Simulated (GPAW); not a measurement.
## STM contrast on CrCl3 monolayer

Wanted: filled- and empty-state images of CrCl3 monolayer, with its work function.

Main program and level: GPAW 26.7.0; GPAW, PAW setups; layer in a repeated cell with vacuum, relaxation of atoms and in-plane cell, in the first sound run; inputs show where later runs differ.

## Step 1: Set-up

The cell holds 8 atoms: 6 Cl and 2 Cr. Its edges and angles: a = 5.982 Å, b = 5.982 Å, c = 16.728 Å, α = 90.0°, β = 90.0°, γ = 120.0°. Vacuum lies along c.

## Step 2: Relaxing the atoms

The atoms are relaxed first, since the surface dipole, and with it the work function, follows the positions of the outer layers.

Input file run.py:

```python
import json
import numpy as np
from ase import Atoms
from ase.filters import FrechetCellFilter
from ase.optimize import BFGS
from gpaw import GPAW, PW

slab = Atoms(
    ['Cl', 'Cl', 'Cl', 'Cr', 'Cr', 'Cl', 'Cl', 'Cl'],
    positions=[
        [3.82832, 0.00000, 7.00000],
        [-1.91416, 3.31542, 7.00000],
        [1.07671, 1.86493, 7.00000],
        [-0.00000, 3.45356, 8.36384],
        [2.99088, 1.72678, 8.36384],
        [2.15343, 0.00000, 9.72768],
        [-1.07671, 1.86493, 9.72768],
        [1.91416, 3.31542, 9.72768]],
    cell=[[5.98175, 0.0, 0.0], [-2.99088, 5.18035, 0.0], [0.0, 0.0, 16.7277]],
    pbc=[True, True, True],
    magmoms=[0.0, 0.0, 0.0, 3.0, 3.0, 0.0, 0.0, 0.0])

slab.calc = GPAW(mode=PW(600), xc='PBE', kpts={'size': (6, 6, 1), 'gamma': True},
                 occupations={'name': 'fermi-dirac', 'width': 0.05}, nbands='160%',
                 convergence={'density': 1e-05}, maxiter=200,
                 symmetry={'tolerance': 1e-3}, txt='slab.txt')
result = {}
# The in-plane cell is free; stress needs a cell that repeats along all three vectors
path = []
opt = BFGS(FrechetCellFilter(slab, mask=[1, 1, 0, 0, 0, 1]), maxstep=0.2)
opt.attach(lambda: path.append((slab.get_potential_energy(), slab.positions.tolist(), slab.get_forces().tolist())))
result['relaxed'] = bool(opt.run(fmax=0.02, steps=45))
result['path'] = path
result['cell'] = slab.cell.tolist()
print('in-plane lattice', slab.cell.cellpar().round(4)[[0, 1, 5]])
energy = slab.get_potential_energy()
fermi = slab.calc.get_fermi_level()
v = slab.calc.get_electrostatic_potential().mean((0, 1)) - fermi
n = slab.calc.get_pseudo_density().mean((0, 1))
L = slab.cell[2, 2]
z = np.arange(len(v)) * L / len(v)
low, high = slab.positions[:, 2].min(), slab.positions[:, 2].max()
below, above = np.interp([low - 4.8, high + 4.8], z, v)
slopes = [np.interp(x, z, np.gradient(v, z)) for x in (low - 4.8, high + 4.8)]
eps = np.array([[slab.calc.get_eigenvalues(k, s) for k in range(len(slab.calc.get_ibz_k_points()))]
                for s in range(slab.calc.get_number_of_spins())]) - fermi
top, bottom = eps[eps < 0].max(), eps[eps > 0].min()
dipole = slab.get_dipole_moment()[2]
print(f'energy {energy:.4f} eV, Fermi level {fermi:.4f} eV, dipole {dipole:.5f} e A')
print(f'potential 4.8 A off the faces, from the Fermi level: lower {below:.4f} eV, upper {above:.4f} eV')
print(f'slope of the potential there: lower {slopes[0]:.5f}, upper {slopes[1]:.5f} eV/A')
print(f'nearest levels on the mesh: {top:.4f} and {bottom:.4f} eV')
print('magnetic moment', round(slab.get_magnetic_moment(), 3))
result.update(energy=energy, fermi=fermi, dipole=dipole, below=below, above=above, slopes=slopes, edges=[top, bottom],
              z=z.tolist(), v=v.tolist(), n=n.tolist(), positions=slab.positions.tolist(),
              forces=slab.get_forces(apply_constraint=False).tolist(), moments=slab.get_magnetic_moments().tolist())
json.dump(result, open('result.json', 'w'))
```

The run is started by

```bash
OMP_NUM_THREADS=1 OPENBLAS_NUM_THREADS=1 python run.py
```

Output:

```text
Step          Energy          fmax
BFGS:    0      -38.802463        0.153708
BFGS:    1      -38.803723        0.148534
BFGS:    2      -38.821907        0.049965
BFGS:    3      -38.822239        0.046254
BFGS:    4      -38.823878        0.033772
BFGS:    5      -38.824088        0.036955
BFGS:    6      -38.824802        0.041045
BFGS:    7      -38.825665        0.033834
BFGS:    8      -38.826661        0.014982
in-plane lattice [  6.0501   6.0501 120.    ]
energy -38.8267 eV, Fermi level -2.8322 eV, dipole -0.00034 e A
potential 4.8 A off the faces, from the Fermi level: lower 5.9173 eV, upper 5.9181 eV
slope of the potential there: lower -0.00023, upper -0.00015 eV/A
nearest levels on the mesh: -0.8474 and 0.9057 eV
magnetic moment 6.0
```

Run time: 37 min. Hardware: 1 thread of Arm Neoverse V1, shared host; peak memory 1 GiB.

Numbers from this step:

```
dipole along the normal                    : -3.36e-4 e·Å
levels nearest the Fermi level on the mesh : -0.8474, 0.9057 eV from the Fermi level
site moments                               : -0.01159, -0.01159, -0.01159, 2.756, 2.756, -0.01159, -0.01159, -0.01159 μB
sum of the site moments                    : 5.443 μB
```

Electrostatic potential energy of an electron (without an applied field's), less the Fermi level, planar mean against z:

| z (Å) | electrostatic potential energy of an electron (without an applied field's), less the Fermi level, planar mean (eV) |
| --- | --- |
| 0 | 5.92 |
| 1 | 5.92 |
| 2 | 5.92 |
| 3 | 5.92 |
| 4 | 5.92 |
| 5 | 5.87 |
| 6 | 4.59 |
| 7 | -14.2 |
| 8 | -3.64 |
| 9 | -2.52 |
| 10 | -7.57 |
| 11 | 5.40 |
| 12 | 5.90 |
| 13 | 5.92 |
| 14 | 5.92 |
| 15 | 5.92 |
| 16 | 5.92 |

The pseudo valence density, planar mean oscillates, so the rows of the table below give means over windows of 1 Å about each position, cut where the curve ends. Its maxima inside the range that stand out by 2 % of the span (Å: e/Å³): 6.8: 0.441, 7.3: 0.484, 8.4: 0.334, 9.4: 0.484, 9.9: 0.441. Its minima: 7.0: 0.422, 8.0: 0.293, 8.7: 0.293, 9.8: 0.422.

The pseudo valence density, planar mean by z; means over each step:

```csv
z (Å),"pseudo valence density, planar mean (e/Å³)"
3,5.7e-6
4,1.5e-4
5,0.00464
6,0.122
7,0.434
8,0.335
9,0.374
10,0.378
11,0.0545
12,0.00175
13,6.4e-5
14,2.4e-6
```

Site moment by atom:

| atom | site moment (μB) |
| --- | --- |
| Cl1 | -0.01 |
| Cl2 | -0.01 |
| Cl3 | -0.01 |
| Cr4 | 2.76 |
| Cr5 | 2.76 |
| Cl6 | -0.01 |
| Cl7 | -0.01 |
| Cl8 | -0.01 |

The relaxation lowered the energy of the cell by 0.0242 eV (energies extrapolated to zero smearing; the optimiser's log prints free energies). The largest force left on a free atom is 0.015 eV/Å.

## Step 3: Plane waves, PBE

With the geometry fixed, the planar mean of the potential gives the vacuum level on each side.

This step: GPAW, PAW setups; slab in vacuum (GPAW 26.7.0).

The cell differs from the one that the last finished run ended in (c 16.728 → 16.679 Å).

Input file run.py:

```python
import json
import numpy as np
from ase import Atoms
from ase.dft.stm import STM
from gpaw import GPAW, PW

slab = Atoms(
    ['Cl', 'Cl', 'Cl', 'Cr', 'Cr', 'Cl', 'Cl', 'Cl'],
    positions=[
        [3.87510, 0.00000, 7.00000],
        [-1.93755, 3.35594, 7.00000],
        [1.08751, 1.88364, 7.00000],
        [0.00000, 3.49304, 8.33952],
        [3.02507, 1.74652, 8.33952],
        [2.17503, 0.00000, 9.67905],
        [-1.08751, 1.88364, 9.67905],
        [1.93755, 3.35594, 9.67905]],
    cell=[[6.05013, 0.0, 0.0], [-3.02507, 5.23957, 0.0], [0.0, 0.0, 16.679]],
    pbc=[True, True, False],
    magmoms=[0.0, 0.0, 0.0, 3.0, 3.0, 0.0, 0.0, 0.0])

slab.calc = GPAW(mode=PW(400), xc='PBE', kpts={'size': (6, 6, 1), 'gamma': True},
                 occupations={'name': 'fermi-dirac', 'width': 0.05}, nbands='160%',
                 convergence={'density': 1e-05}, maxiter=200,
                 poissonsolver={'dipolelayer': 'xy'},
                 symmetry={'tolerance': 1e-3}, txt='slab.txt')
result = {}
energy = slab.get_potential_energy()
fermi = slab.calc.get_fermi_level()
v = slab.calc.get_electrostatic_potential().mean((0, 1)) - fermi
n = slab.calc.get_pseudo_density().mean((0, 1))
L = slab.cell[2, 2]
z = np.arange(len(v)) * L / len(v)
low, high = slab.positions[:, 2].min(), slab.positions[:, 2].max()
below, above = np.interp([low - 4.8, high + 4.8], z, v)
slopes = [np.interp(x, z, np.gradient(v, z)) for x in (low - 4.8, high + 4.8)]
eps = np.array([[slab.calc.get_eigenvalues(k, s) for k in range(len(slab.calc.get_ibz_k_points()))]
                for s in range(slab.calc.get_number_of_spins())]) - fermi
top, bottom = eps[eps < 0].max(), eps[eps > 0].min()
dipole = slab.get_dipole_moment()[2]
print(f'energy {energy:.4f} eV, Fermi level {fermi:.4f} eV, dipole {dipole:.5f} e A')
print(f'potential 4.8 A off the faces, from the Fermi level: lower {below:.4f} eV, upper {above:.4f} eV')
print(f'slope of the potential there: lower {slopes[0]:.5f}, upper {slopes[1]:.5f} eV/A')
print(f'nearest levels on the mesh: {top:.4f} and {bottom:.4f} eV')
print('magnetic moment', round(slab.get_magnetic_moment(), 3))
result.update(energy=energy, fermi=fermi, dipole=dipole, below=below, above=above, slopes=slopes, edges=[top, bottom],
              z=z.tolist(), v=v.tolist(), n=n.tolist(), positions=slab.positions.tolist(),
              forces=slab.get_forces(apply_constraint=False).tolist(), moments=slab.get_magnetic_moments().tolist())

# Images need the states of the whole zone, up to time reversal
slab.calc = slab.calc.fixed_density(symmetry={'point_group': False}, txt='states.txt', nbands='250%',
                                    convergence={'bands': 'CBM+1.3'})
stm = STM(slab)
result['stm'] = []
for bias in [-1.0, 1.0]:
    height = high + 3.0
    current = stm.get_averaged_current(bias, height)
    x, y, h = stm.scan(bias, current)
    i, f = divmod(height / L * stm.ldos.shape[2], 1)
    I = abs((1 - f) * stm.ldos[:, :, int(i)] + f * stm.ldos[:, :, int(i) + 1])
    print(f'bias {bias} V: mean current at 3.0 A {current:.4e}, corrugation {np.ptp(h):.4f} A')
    result['stm'].append(dict(bias=bias, current=current, h=(h - high).tolist(), I=I.tolist()))
json.dump(result, open('result.json', 'w'))
```

Output:

```text
energy -38.5796 eV, Fermi level -2.8225 eV, dipole 0.00153 e A
potential 4.8 A off the faces, from the Fermi level: lower 5.9214 eV, upper 5.9139 eV
slope of the potential there: lower -0.00006, upper 0.00006 eV/A
nearest levels on the mesh: -0.8475 and 0.9054 eV
magnetic moment 6.0
bias -1.0 V: mean current at 3.0 A 2.2140e-06, corrugation 0.4625 A
bias 1.0 V: mean current at 3.0 A 1.7963e-05, corrugation 0.5121 A
```

The job ended after 15 min (1 thread; peak memory 1 GiB).

Numbers from this step:

| Item | Value |
| --- | --- |
| dipole along the normal | 0.001526 e·Å |
| levels nearest the Fermi level on the mesh | -0.8475, 0.9054 eV from the Fermi level |
| upper work function | 5.914 eV |
| lower work function | 5.921 eV |
| site moments | -0.01164, -0.01164, -0.01164, 2.755, 2.755, -0.01164, -0.01164, -0.01164 μB |
| corrugation -1 | 0.4625 Å |
| corrugation 1 | 0.5121 Å |
| upper ionisation energy | 6.761 eV |
| sum of the site moments | 5.440 μB |

Table of electrostatic potential energy of an electron (without an applied field's), less the Fermi level, planar mean by z:

z (Å), electrostatic potential energy of an electron (without an applied field's), less the Fermi level, planar mean (eV) and a bar from the least value:
```
      0.0        5.9 ##############################
      0.5        5.9 ##############################
      1.0        5.9 ##############################
      1.5        5.9 ##############################
      2.0        5.9 ##############################
      2.5        5.9 ##############################
      3.0        5.9 ##############################
      3.5        5.9 ##############################
      4.0        5.9 ##############################
      4.5        5.9 ##############################
      5.0        5.9 ##############################
      5.5        5.7 ##############################
      6.0        4.5 ############################
      6.5       -1.7 ###################
      7.0      -14.3 
      7.5       -4.3 ###############
      8.0       -3.9 ################
      8.5       -5.3 #############
      9.0       -2.6 #################
      9.5      -12.0 ###
     10.0       -6.8 ###########
     10.5        3.2 ##########################
     11.0        5.4 #############################
     11.5        5.8 ##############################
     12.0        5.9 ##############################
     12.5        5.9 ##############################
     13.0        5.9 ##############################
     13.5        5.9 ##############################
     14.0        5.9 ##############################
     14.5        5.9 ##############################
     15.0        5.9 ##############################
     15.5        5.9 ##############################
     16.0        5.9 ##############################
     16.5        5.9 ##############################
```

The pseudo valence density, planar mean oscillates, so the rows of the table below give means over windows of 1 Å about each position, cut where the curve ends. Its maxima inside the range that stand out by 2 % of the span (Å: e/Å³): 7.3: 0.484, 8.3: 0.334, 9.4: 0.484. Its minima: 7.9: 0.295, 8.8: 0.295.

Table of pseudo valence density, planar mean by z; means over each step:

```csv
z (Å),"pseudo valence density, planar mean (e/Å³)"
3,6.4e-6
4,1.8e-4
5,0.00521
6,0.130
7,0.436
8,0.332
9,0.377
10,0.370
11,0.0519
12,0.00168
13,5.8e-5
14,2.3e-6
```

Tip height over the top atom over a1 and a2. Sample bias -1 V, constant current at the mean current 3.0 Å over the top atom.

Ten even steps from '_' (2.68 Å) to '@' (3.14 Å), each cell a mean:
```
====++****######%%%%@@@@@@@@@@@@%%%%######******++======
==++++****##########%%%%@@@@%%%%##########******++++====
++++******########################****************++++++
**************************************########**********
########****++++========--==++++****############********
########****++--::::..::::--==****######%%######******##
########****==::..____..::==****####%%%%%%######**######
%%%%%%####**==::..__..::==**##%%%%@@@@%%######****####%%
@@@@%%%%##**==::....--++**##%%@@@@@@%%####********####%%
@@@@@@%%##**==--::--++**%%@@@@@@@@@@%%##****++****##%%@@
@@@@@@%%##**++====++**%%@@@@@@@@@@%%##**++==++**##%%@@@@
@@@@@@####**++++**####%%@@@@@@@@%%##++==----==**##%%@@@@
@@@@%%####********##%%@@@@@@%%%%**++--::..::==**##%%@@@@
@@%%######******####%%%%%%%%##**==--..__..::==**##%%%%@@
%%%%######**########%%######**==::..____..::==**####%%%%
########****##########******++--::......::--++**######%%
######********######******++====--------==++++**########
##****************************++++++++++********########
**++++++++********######################****************
++======++****##########%%%%%%%%%%%%##########********++
========++**########%%%%@@@@@@@@@@@@%%########****++++==
======++****####%%%%@@@@@@@@@@@@@@@@%%######****++++====
```
Columns: a1 from 0 to 0.964; rows upwards: a2 from 0 to 0.964.

Local density of states summed over the bias window over a1 and a2. Sample bias -1 V, constant height 3.0 Å over the top atom.

Ten even steps from '_' (1.04 × 1e-6 arbitrary) to '@' (3.38 × 1e-6 arbitrary), each cell a mean:
```
::::::--==++++****####%%@@@@@@%%##******++====----::::::
::----====++++++****####%%%%####**++++++========--::::::
----======++++++++++++******++++==================------
====================----------==--====++++++++======----
==++++++==------::::......::::----==++++**++++++========
++++++++==----::....______..::--==++++******++++======++
******++==--::..________..::--==************++++====++++
**##****++--..________..::==++**##%%####**++++====++****
%%%%%%##++--::..____..::==**##%%@@%%##**++====--==++**##
@@@@%%##++--::......::==**%%@@@@@@%%##++==------==**##%%
@@@@%%##++--::::::--==**%%@@@@@@%%##++==--::::--++**%%@@
@@@@%%**++==----==++**##%%@@@@%%##++--::....::--++##%%@@
@@%%##**++==----==++##%%%%%%##**==--....____..--++##%%@@
%%##**++++======++****####**++==::..________::--++**##%%
##****++++==++++********++++--::..________..::--++****##
****++++====++++++++++====--::....______..::--==++++****
++++++========++++++====----::::........::::--==++++****
++======--================--------------------==++++++++
==----------======++++++++++++++**++++++================
::::::::--====++++++++****####%%####**++++++++========--
::::::::--==++++******##%%%%@@@@%%%%##****++++====----::
::::::::====++****####%%@@@@@@@@@@%%****++++====--::::::
```
Columns: a1 from 0 to 0.964; rows upwards: a2 from 0 to 0.964.

Tip height over the top atom over a1 and a2. Sample bias 1 V, constant current at the mean current 3.0 Å over the top atom.

Ten even steps from '_' (2.69 Å) to '@' (3.19 Å), each cell a mean:
```
++++**##%%@@@@@@@@@@%%##**==::____..::==++++********++++
++****##%%@@@@@@@@%%##**==::......::==++****####********
******##%%%%%%%%%%##**++--::..::--==++**####%%%%####****
********########****++--::::::==++**##%%%%@@@@%%%%##****
++++++++********++==--::::--==++**%%%%@@@@@@@@@@%%##****
==================--::::--==++**##%%@@@@@@@@@@@@%%****++
--::::::::--------::::::--==**##%%@@@@@@@@@@@@%%##**++==
..__....::::::::::::::--==++**##%%%%@@@@@@@@%%##**++--::
____....::--------::::::--==++**##%%%%%%%%%%##**==--..__
__..::--========----::::::--==++**########****==--..____
::====++++++++++==::::....::--==++********++==--::......
++**########**++==::..____..::--==========--::::::::--==
##%%%%%%%%##**++--::..______..::----------::::----==++**
@@@@@@@@%%##**++--::..____....::::::::::::----==++**##%%
@@@@@@@@%%##**++--::::::::::::::--::::::--==++**##%%@@@@
@@@@@@%%##**++==================----::::--==**##%%@@@@@@
@@@@%%##****++++++++++****++++====--::--==++**##%%@@@@@@
@@%%####************######****++--::::::==++**##%%@@@@@@
####**********##%%%%%%%%%%##**==--::::::==++**####%%%%%%
**********####%%@@@@@@@@%%**++--::....::--++****########
++++++**####%%@@@@@@@@%%##**==::..__..::--==++**********
++++****##%%@@@@@@@@@@%%##++--..____..::==++++******++++
```
Columns: a1 from 0 to 0.964; rows upwards: a2 from 0 to 0.964.

[end of part 1 of 2]

[Logs are printed without paths, hosts, clocks, repeated set-up lines and the standing remarks that a program may print on its own settings, such as how far it seeks lower states.]

[Hosts, paths, dates, database ids (printed as entryN), source tags and the programs' standing remarks are cut or masked in the printed files.]
